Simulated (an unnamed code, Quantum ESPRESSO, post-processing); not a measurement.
Computed results, one entry a study.

```xyz
11
Lattice="7.500 0.000 0.000 0.000 7.500 0.000 0.000 0.000 32.657" Properties=species:S:1:pos:R:3 subject="Mg chain with one atom pushed 1.0 Å aside at constant bond length: ballistic transmission" method="plane-wave DFT, PBE, GBRV ultrasoft pseudopotentials (and 3 further levels or steps)" program="Quantum ESPRESSO 7.5, the unnamed code and post-processing" settings_of_one_run="cutoff 34 Ry, smearing, Marzari-Vanderbilt smearing, smearing width 0.01 Ry, SCF threshold 1.00e-7 Ry, gbrv-pbe-1.5 potentials, 1×1×3 k-mesh, mpi ranks 4, pools 1, omp threads 1" notes="The geometry is as built, not relaxed, and the leads are short." conductance_by_pwcond_in_doubt="0 G₀" conductance_by_dft="0 G₀"
Mg    3.750    3.750    0.000
Mg    3.750    3.750    3.000
Mg    3.750    3.750    6.000
Mg    3.750    3.750    9.000
Mg    3.750    3.750   12.000
Mg    4.750    3.750   14.828
Mg    3.750    3.750   17.657
Mg    3.750    3.750   20.657
Mg    3.750    3.750   23.657
Mg    3.750    3.750   26.657
Mg    3.750    3.750   29.657
```

Wall times in the study that this comes from, which may hold more runs than are used here (PBE, Mg, 11 atoms), on shared hosts:

| program | run | k-mesh | cutoff | hardware | wall time |
| --- | --- | --- | --- | --- | --- |
| unnamed code | SCF and transmission | 1×1×4 | 420 eV | 4 threads of Arm Neoverse N1 | 52 s |

Each time is that of one step. Some steps read the files of earlier runs, which need not all be listed here.

[Logs are printed without paths, hosts, clocks, repeated set-up lines and the standing remarks that a program may print on its own settings, such as how far it seeks lower states.]

[Hosts, paths, dates, database ids (printed as entryN), source tags and the programs' standing remarks are cut or masked in the printed files.]

[Maps of the electrostatic potential energy from the unnamed code leave out the sawtooth potential of an applied field or a dipole correction, so their vacuum need not be flat; planar profiles and work functions include it.]
